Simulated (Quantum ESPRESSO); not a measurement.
## How cutoff, mesh and threshold together moves the magnetism of MnPt

Two starts of MnPt are run at each rung of cutoff, mesh and threshold together.

Method: PBEsol; plane waves with GBRV 1.5 PBEsol potentials, no spin-orbit coupling (settings of the first rung), in Quantum ESPRESSO 7.5.

### 1. The structure

It takes space group P4/mmm (No. 123, tetragonal). The conventional cell has a = 2.830 Å, b = 2.830 Å, c = 3.660 Å, α = 90.00°, β = 90.00°, γ = 90.00°. Nearest to Mn lie 8 Pt at 2.71 Å and 4 Mn at 2.83 Å. Pt has 8 Mn at 2.71 Å and 4 Pt at 2.83 Å nearest. Farther neighbours are not listed.

As a file:

```cif
data_structure
_symmetry_space_group_name_H-M 'P 1'
_symmetry_Int_Tables_number 1
_cell_length_a 2.8300
_cell_length_b 2.8300
_cell_length_c 3.6600
_cell_angle_alpha 90.000
_cell_angle_beta 90.000
_cell_angle_gamma 90.000
_cell_volume 29.31
loop_
_atom_site_label
_atom_site_type_symbol
_atom_site_fract_x
_atom_site_fract_y
_atom_site_fract_z
_atom_site_occupancy
Mn1 Mn 0.00000 0.00000 0.00000 1
Pt2 Pt 0.50000 0.50000 0.50000 1
```

The cell comes from the Crystallography Open Database.

### 2. Rung 1, start ferro +

pw.in reads:

```
&CONTROL
  calculation = 'scf'
  prefix = 'pwscf'
  outdir = './tmp'
  pseudo_dir = './pseudo'
  disk_io = 'nowf'
/
&SYSTEM
  ibrav = 0
  nat = 2
  ntyp = 2
  ecutwfc = 22
  ecutrho = 154
  nbnd = 24
  occupations = 'smearing'
  smearing = 'fd'
  degauss = 0.00734986
  nspin = 2
  starting_magnetization(1) = 0.2333
  starting_magnetization(2) = 0
/
&ELECTRONS
  conv_thr = 2d-06
  electron_maxstep = 150
  mixing_beta = 0.3
/
ATOMIC_SPECIES
Mn     54.9380 mn_pbesol_v1.5.uspp.F.UPF
Pt    195.0840 pt_pbesol_v1.4.uspp.F.UPF
CELL_PARAMETERS angstrom
   2.8300000000    0.0000000000    0.0000000000
   0.0000000000    2.8300000000    0.0000000000
   0.0000000000    0.0000000000    3.6600000000
ATOMIC_POSITIONS crystal
Mn      0.0000000000    0.0000000000    0.0000000000
Pt      0.5000000000    0.5000000000    0.5000000000
K_POINTS automatic
4 4 4 0 0 0
```

On the command line:

```sh
$ OMP_NUM_THREADS=1 mpirun -n 2 pw.x -nk 2 -in pw.in > pw.out
```

Output:

```text
Program PWSCF v.7.5 starts

     Message from routine setup:
     using ibrav=0 with symmetry is DISCOURAGED, use correct ibrav instead

     K-points division:     npool     =       2
     Subspace diagonalization in iterative solution of the eigenvalue problem:

     bravais-lattice index     =            0
     lattice parameter (alat)  =       5.3479  a.u.
     unit-cell volume          =     197.8111 (a.u.)^3
     number of atoms/cell      =            2
     number of atomic types    =            2
     number of electrons       =        31.00
     number of Kohn-Sham states=           24
     kinetic-energy cutoff     =      22.0000  Ry
     charge density cutoff     =     154.0000  Ry
     scf convergence threshold =      2.0E-06
     mixing beta               =       0.3000
     number of iterations used =            8  plain     mixing
     Exchange-correlation= SLA  PW   PSX  PSC
                           (   1   4  10   8   0   0   0)

     celldm(1)=   5.347925  celldm(2)=   0.000000  celldm(3)=   0.000000
     celldm(4)=   0.000000  celldm(5)=   0.000000  celldm(6)=   0.000000

     crystal axes: (cart. coord. in units of alat)
               a(1) = (   1.000000   0.000000   0.000000 )
               a(2) = (   0.000000   1.000000   0.000000 )
               a(3) = (   0.000000   0.000000   1.293286 )

     reciprocal axes: (cart. coord. in units 2 pi/alat)
               b(1) = (  1.000000  0.000000  0.000000 )
               b(2) = (  0.000000  1.000000  0.000000 )
               b(3) = (  0.000000  0.000000  0.773224 )

     PseudoPot. # 1 for Mn read from file:
     mn_pbesol_v1.5.uspp.F.UPF
     Pseudo is Ultrasoft + core correction, Zval = 15.0

     PseudoPot. # 2 for Pt read from file:
     pt_pbesol_v1.4.uspp.F.UPF
     Pseudo is Ultrasoft + core correction, Zval = 16.0

     atomic species   valence    mass     pseudopotential
     Mn               15.00    54.93800     Mn( 1.00)
     Pt               16.00   195.08400     Pt( 1.00)

     Starting magnetic structure
     atomic species   magnetization
     Mn              0.233
     Pt              0.000

     16 Sym. Ops., with inversion, found

   Cartesian axes

     site n.     atom                  positions (alat units)
         1        Mn     tau(   1) = (   0.0000000   0.0000000   0.0000000  )
         2        Pt     tau(   2) = (   0.5000000   0.5000000   0.6466431  )

     number of k points=    18  Fermi-Dirac smearing, width (Ry)=  0.0073
                       cart. coord. in units 2pi/alat
        k(    1) = (   0.0000000   0.0000000   0.0000000), wk =   0.0156250
        k(    2) = (   0.0000000   0.0000000   0.1933060), wk =   0.0312500
        k(    3) = (   0.0000000   0.0000000  -0.3866120), wk =   0.0156250
        k(    4) = (   0.0000000   0.2500000   0.0000000), wk =   0.0625000
        k(    5) = (   0.0000000   0.2500000   0.1933060), wk =   0.1250000
        [... 13 further k-points ...]

     Dense  grid:     6423 G-vectors     FFT dimensions: (  24,  24,  27)

     Smooth grid:     2741 G-vectors     FFT dimensions: (  15,  15,  24)

     Check: negative core charge=   -0.000050
     Generating pointlists ...
     new r_m :   0.3953 (alat units)  2.1138 (a.u.) for type    1
     new r_m :   0.3953 (alat units)  2.1138 (a.u.) for type    2

     Initial potential from superposition of free atoms

     starting charge      29.9999, renormalised to      31.0000

     negative rho (up, down):  9.518E-02 9.531E-02
     Starting wfcs are   25 randomized atomic wfcs

     Self-consistent Calculation

     iteration #  1     ecut=    22.00 Ry     beta= 0.30
     Davidson diagonalization with overlap
     ethr =  1.00E-02,  avg # of iterations =  3.6

     negative rho (up, down):  9.122E-02 9.115E-02

     total energy              =    -420.53350415 Ry
     estimated scf accuracy    <       2.90158617 Ry

     total magnetization       =     2.48 Bohr mag/cell
     absolute magnetization    =     2.63 Bohr mag/cell

     iteration #  2     ecut=    22.00 Ry     beta= 0.30
     Davidson diagonalization with overlap
     ethr =  9.36E-03,  avg # of iterations =  2.0

     negative rho (up, down):  9.222E-02 9.138E-02

     total energy              =    -420.77202914 Ry
     estimated scf accuracy    <       0.41304006 Ry

     total magnetization       =     3.62 Bohr mag/cell
     absolute magnetization    =     3.65 Bohr mag/cell

     [... further iterations left out ...]

     iteration # 10     ecut=    22.00 Ry     beta= 0.30
     Davidson diagonalization with overlap
     ethr =  1.98E-08,  avg # of iterations =  2.2

     negative rho (up, down):  9.503E-02 9.110E-02

     total energy              =    -420.91366885 Ry
     estimated scf accuracy    <       0.00000403 Ry

     total magnetization       =     4.26 Bohr mag/cell
     absolute magnetization    =     4.34 Bohr mag/cell

     iteration # 11     ecut=    22.00 Ry     beta= 0.30
     Davidson diagonalization with overlap
     ethr =  1.30E-08,  avg # of iterations =  1.8

     negative rho (up, down):  9.503E-02 9.112E-02

     Magnetic moment per site  (integrated on atomic sphere of radius R)
     atom   1 (R=0.395)  charge= 13.6210  magn=  3.7391
     atom   2 (R=0.395)  charge= 13.8423  magn=  0.4207

     End of self-consistent calculation

     [... lines left out ...]
     the Fermi energy is    18.8337 ev

!    total energy              =    -420.91367113 Ry
     estimated scf accuracy    <       0.00000004 Ry
     smearing contrib. (-TS)   =      -0.00315508 Ry
     internal energy E=F+TS    =    -420.91051605 Ry

     The total energy is F=E-TS. E is the sum of the following terms:
     one-electron contribution =    -117.50745606 Ry
     hartree contribution      =      79.65584591 Ry
     xc contribution           =     -82.81943652 Ry
     ewald contribution        =    -300.23946938 Ry

     total magnetization       =     4.26 Bohr mag/cell
     absolute magnetization    =     4.34 Bohr mag/cell

     convergence has been achieved in  11 iterations

=------------------------------------------------------------------------------=
   JOB DONE.
=------------------------------------------------------------------------------=
```

The job ended after 2.8 s (2 MPI ranks of Arm Neoverse V2, shared host; peak memory 0.13 GiB; 5.4 s of CPU time).

Spin moment in the atom's sphere by atom:

```csv
atom,spin moment in the atom's sphere (μB)
Mn1,3.74
Pt2,0.42
```

This step gave:

```
magnetization : 4.262 μB
final state   : ferromagnetic
```

### 3. Rung 1, start antiferro q=(1/2,1/2,0) +-

The wavevector q is in fractions of the reciprocal vectors of the crystal's primitive cell, as the cells of these inputs are built from it; moments change sign between cells as cos(2π q·R).

pw.in reads:

```
&CONTROL
  calculation = 'scf'
  prefix = 'pwscf'
  outdir = './tmp'
  pseudo_dir = './pseudo'
  disk_io = 'nowf'
/
&SYSTEM
  ibrav = 0
  nat = 4
  ntyp = 3
  ecutwfc = 22
  ecutrho = 154
  nbnd = 41
  occupations = 'smearing'
  smearing = 'fd'
  degauss = 0.00734986
  nspin = 2
  starting_magnetization(1) = 0.2333
  starting_magnetization(2) = -0.2333
  starting_magnetization(3) = 0
/
&ELECTRONS
  conv_thr = 4d-06
  electron_maxstep = 150
  mixing_beta = 0.3
/
ATOMIC_SPECIES
Mn1    54.9380 mn_pbesol_v1.5.uspp.F.UPF
Mn2    54.9380 mn_pbesol_v1.5.uspp.F.UPF
Pt    195.0840 pt_pbesol_v1.4.uspp.F.UPF
CELL_PARAMETERS angstrom
   5.6600000000    0.0000000000    0.0000000000
   2.8300000000    2.8300000000    0.0000000000
   0.0000000000    0.0000000000    3.6600000000
ATOMIC_POSITIONS crystal
Mn1     0.0000000000    0.0000000000    0.0000000000
Mn2     0.5000000000    0.0000000000    0.0000000000
Pt      0.0000000000    0.5000000000    0.5000000000
Pt      0.5000000000    0.5000000000    0.5000000000
K_POINTS automatic
2 4 4 0 0 0
```

Output:

```text
     [... lines left out ...]
Program PWSCF v.7.5 starts
     [... lines left out ...]
     number of atoms/cell      =            4
     [... lines left out ...]
     number of electrons       =        62.00
     number of Kohn-Sham states=           41
     kinetic-energy cutoff     =      22.0000  Ry
     charge density cutoff     =     154.0000  Ry
     scf convergence threshold =      4.0E-06
     [... lines left out ...]
     16 Sym. Ops., with inversion, found
     [... lines left out ...]
     number of k points=    12  Fermi-Dirac smearing, width (Ry)=  0.0073
     [... lines left out ...]
     iteration # 11     ecut=    22.00 Ry     beta= 0.30
     [... lines left out ...]
     Magnetic moment per site  (integrated on atomic sphere of radius R)
     atom   1 (R=0.198)  charge= 13.6026  magn=  3.7706
     atom   2 (R=0.198)  charge= 13.6025  magn= -3.7705
     atom   3 (R=0.198)  charge= 13.8477  magn= -0.0000
     atom   4 (R=0.198)  charge= 13.8480  magn= -0.0000
     [... lines left out ...]
     the Fermi energy is    19.0833 ev
!    total energy              =    -841.86225411 Ry
     estimated scf accuracy    <       0.00000082 Ry
     smearing contrib. (-TS)   =      -0.00244320 Ry
     [... lines left out ...]
     total magnetization       =    -0.00 Bohr mag/cell
     absolute magnetization    =     7.99 Bohr mag/cell
     convergence has been achieved in  11 iterations
```

Wall time 7.9 s (2 MPI ranks); peak memory 0.16 GiB.

Spin moment in the atom's sphere by atom:

```csv
atom,spin moment in the atom's sphere (μB)
Mn1,3.77
Mn2,-3.77
Pt3,0.00
Pt4,0.00
```

Read from the output:

| Quantity | Value |
| --- | --- |
| magnetization | 0 μB |
| final state | antiferromagnetic |

### 4. Rung 2, start ferro +

pw.in reads:

```
&CONTROL
  calculation = 'scf'
  prefix = 'pwscf'
  outdir = './tmp'
  pseudo_dir = './pseudo'
  disk_io = 'nowf'
/
&SYSTEM
  ibrav = 0
  nat = 2
  ntyp = 2
  ecutwfc = 30
  ecutrho = 210
  nbnd = 24
  occupations = 'smearing'
  smearing = 'fd'
  degauss = 0.00734986
  nspin = 2
  starting_magnetization(1) = 0.2333
  starting_magnetization(2) = 0
/
&ELECTRONS
  conv_thr = 2d-07
  electron_maxstep = 150
  mixing_beta = 0.3
/
ATOMIC_SPECIES
Mn     54.9380 mn_pbesol_v1.5.uspp.F.UPF
Pt    195.0840 pt_pbesol_v1.4.uspp.F.UPF
CELL_PARAMETERS angstrom
   2.8300000000    0.0000000000    0.0000000000
   0.0000000000    2.8300000000    0.0000000000
   0.0000000000    0.0000000000    3.6600000000
ATOMIC_POSITIONS crystal
Mn      0.0000000000    0.0000000000    0.0000000000
Pt      0.5000000000    0.5000000000    0.5000000000
K_POINTS automatic
6 6 6 0 0 0
```

Output:

```text
     [... lines left out ...]
Program PWSCF v.7.5 starts
     [... lines left out ...]
     number of atoms/cell      =            2
     [... lines left out ...]
     number of electrons       =        31.00
     number of Kohn-Sham states=           24
     kinetic-energy cutoff     =      30.0000  Ry
     charge density cutoff     =     210.0000  Ry
     scf convergence threshold =      2.0E-07
     [... lines left out ...]
     16 Sym. Ops., with inversion, found
     [... lines left out ...]
     number of k points=    40  Fermi-Dirac smearing, width (Ry)=  0.0073
     [... lines left out ...]
     iteration # 11     ecut=    30.00 Ry     beta= 0.30
     [... lines left out ...]
     Magnetic moment per site  (integrated on atomic sphere of radius R)
     atom   1 (R=0.395)  charge= 13.6133  magn=  3.6915
     atom   2 (R=0.395)  charge= 13.8783  magn=  0.3717
     [... lines left out ...]
     the Fermi energy is    18.8133 ev
!    total energy              =    -421.64412957 Ry
     estimated scf accuracy    <       0.00000018 Ry
     smearing contrib. (-TS)   =      -0.00388006 Ry
     [... lines left out ...]
     total magnetization       =     4.16 Bohr mag/cell
     absolute magnetization    =     4.24 Bohr mag/cell
     convergence has been achieved in  11 iterations
```

It took 6.2 s on 2 MPI ranks; peak memory 0.15 GiB; 12 s of CPU time.

Read from the output:

* magnetization: 4.157 μB
* final state: ferromagnetic
* largest moment: 3.692 μB

### 5. Rung 2, start antiferro q=(1/2,1/2,0) +-

pw.in reads:

```
&CONTROL
  calculation = 'scf'
  prefix = 'pwscf'
  outdir = './tmp'
  pseudo_dir = './pseudo'
  disk_io = 'nowf'
/
&SYSTEM
  ibrav = 0
  nat = 4
  ntyp = 3
  ecutwfc = 30
  ecutrho = 210
  nbnd = 41
  occupations = 'smearing'
  smearing = 'fd'
  degauss = 0.00734986
  nspin = 2
  starting_magnetization(1) = 0.2333
  starting_magnetization(2) = -0.2333
  starting_magnetization(3) = 0
/
&ELECTRONS
  conv_thr = 4d-07
  electron_maxstep = 150
  mixing_beta = 0.3
/
ATOMIC_SPECIES
Mn1    54.9380 mn_pbesol_v1.5.uspp.F.UPF
Mn2    54.9380 mn_pbesol_v1.5.uspp.F.UPF
Pt    195.0840 pt_pbesol_v1.4.uspp.F.UPF
CELL_PARAMETERS angstrom
   5.6600000000    0.0000000000    0.0000000000
   2.8300000000    2.8300000000    0.0000000000
   0.0000000000    0.0000000000    3.6600000000
ATOMIC_POSITIONS crystal
Mn1     0.0000000000    0.0000000000    0.0000000000
Mn2     0.5000000000    0.0000000000    0.0000000000
Pt      0.0000000000    0.5000000000    0.5000000000
Pt      0.5000000000    0.5000000000    0.5000000000
K_POINTS automatic
3 6 6 0 0 0
```

Output:

```text
     [... lines left out ...]
Program PWSCF v.7.5 starts
     [... lines left out ...]
     number of atoms/cell      =            4
     [... lines left out ...]
     number of electrons       =        62.00
     number of Kohn-Sham states=           41
     kinetic-energy cutoff     =      30.0000  Ry
     charge density cutoff     =     210.0000  Ry
     scf convergence threshold =      4.0E-07
     [... lines left out ...]
     16 Sym. Ops., with inversion, found
     [... lines left out ...]
     number of k points=    24  Fermi-Dirac smearing, width (Ry)=  0.0073
     [... lines left out ...]
     iteration # 12     ecut=    30.00 Ry     beta= 0.30
     [... lines left out ...]
     Magnetic moment per site  (integrated on atomic sphere of radius R)
     atom   1 (R=0.198)  charge= 13.5974  magn=  3.6936
     atom   2 (R=0.198)  charge= 13.5974  magn= -3.6936
     atom   3 (R=0.198)  charge= 13.8805  magn=  0.0000
     atom   4 (R=0.198)  charge= 13.8805  magn= -0.0000
     [... lines left out ...]
     the Fermi energy is    19.1872 ev
!    total energy              =    -843.33749226 Ry
     estimated scf accuracy    <       0.00000025 Ry
     smearing contrib. (-TS)   =      -0.00181856 Ry
     [... lines left out ...]
     total magnetization       =     0.00 Bohr mag/cell
     absolute magnetization    =     7.84 Bohr mag/cell
     convergence has been achieved in  12 iterations
```

Elapsed: 23 s, on 2 MPI ranks; peak memory 0.22 GiB; 45 s of CPU time.

This step gave:

```yaml
magnetization: 0 μB
final_state: antiferromagnetic
largest_moment: 3.694 μB
```

### 6. Rung 3, start ferro +

pw.in reads:

```
&CONTROL
  calculation = 'scf'
  prefix = 'pwscf'
  outdir = './tmp'
  pseudo_dir = './pseudo'
  disk_io = 'nowf'
/
&SYSTEM
  ibrav = 0
  nat = 2
  ntyp = 2
  ecutwfc = 40
  ecutrho = 280
  nbnd = 24
  occupations = 'smearing'
  smearing = 'fd'
  degauss = 0.00734986
  nspin = 2
  starting_magnetization(1) = 0.2333
  starting_magnetization(2) = 0
/
&ELECTRONS
  conv_thr = 4d-09
  electron_maxstep = 150
  mixing_beta = 0.3
/
ATOMIC_SPECIES
Mn     54.9380 mn_pbesol_v1.5.uspp.F.UPF
Pt    195.0840 pt_pbesol_v1.4.uspp.F.UPF
CELL_PARAMETERS angstrom
   2.8300000000    0.0000000000    0.0000000000
   0.0000000000    2.8300000000    0.0000000000
   0.0000000000    0.0000000000    3.6600000000
ATOMIC_POSITIONS crystal
Mn      0.0000000000    0.0000000000    0.0000000000
Pt      0.5000000000    0.5000000000    0.5000000000
K_POINTS automatic
10 10 10 0 0 0
```

Output:

```text
     [... lines left out ...]
Program PWSCF v.7.5 starts
     [... lines left out ...]
     number of atoms/cell      =            2
     [... lines left out ...]
     number of electrons       =        31.00
     number of Kohn-Sham states=           24
     kinetic-energy cutoff     =      40.0000  Ry
     charge density cutoff     =     280.0000  Ry
     scf convergence threshold =      4.0E-09
     [... lines left out ...]
     16 Sym. Ops., with inversion, found
     [... lines left out ...]
     number of k points=   126  Fermi-Dirac smearing, width (Ry)=  0.0073
     [... lines left out ...]
     iteration # 15     ecut=    40.00 Ry     beta= 0.30
     [... lines left out ...]
     Magnetic moment per site  (integrated on atomic sphere of radius R)
     atom   1 (R=0.395)  charge= 13.6068  magn=  3.7236
     atom   2 (R=0.395)  charge= 13.8831  magn=  0.3668
     [... lines left out ...]
     the Fermi energy is    18.7796 ev
!    total energy              =    -421.66817829 Ry
     estimated scf accuracy    <          5.0E-11 Ry
     smearing contrib. (-TS)   =      -0.00303999 Ry
     [... lines left out ...]
     total magnetization       =     4.19 Bohr mag/cell
     absolute magnetization    =     4.27 Bohr mag/cell
     convergence has been achieved in  15 iterations
```

Run time: 42 s. Hardware: 2 MPI ranks; peak memory 0.24 GiB.

Read from the output:

```
magnetization  : 4.186 μB
final state    : ferromagnetic
largest moment : 3.724 μB
```

(Continued in part 2 of 2.)

[Logs and program files are shortened in this print: banners, set-up blocks, solver, clock and traceback lines can be left out without a mark of their own.]

[Logs are printed without paths, hosts, clocks, repeated set-up lines and the standing remarks that a program may print on its own settings, such as how far it seeks lower states.]

[Hosts, paths, dates, database ids (printed as entryN), source tags and the programs' standing remarks are cut or masked in the printed files.]

[Where a cell is said to come from a database of computed structures, the database is the Materials Project.]
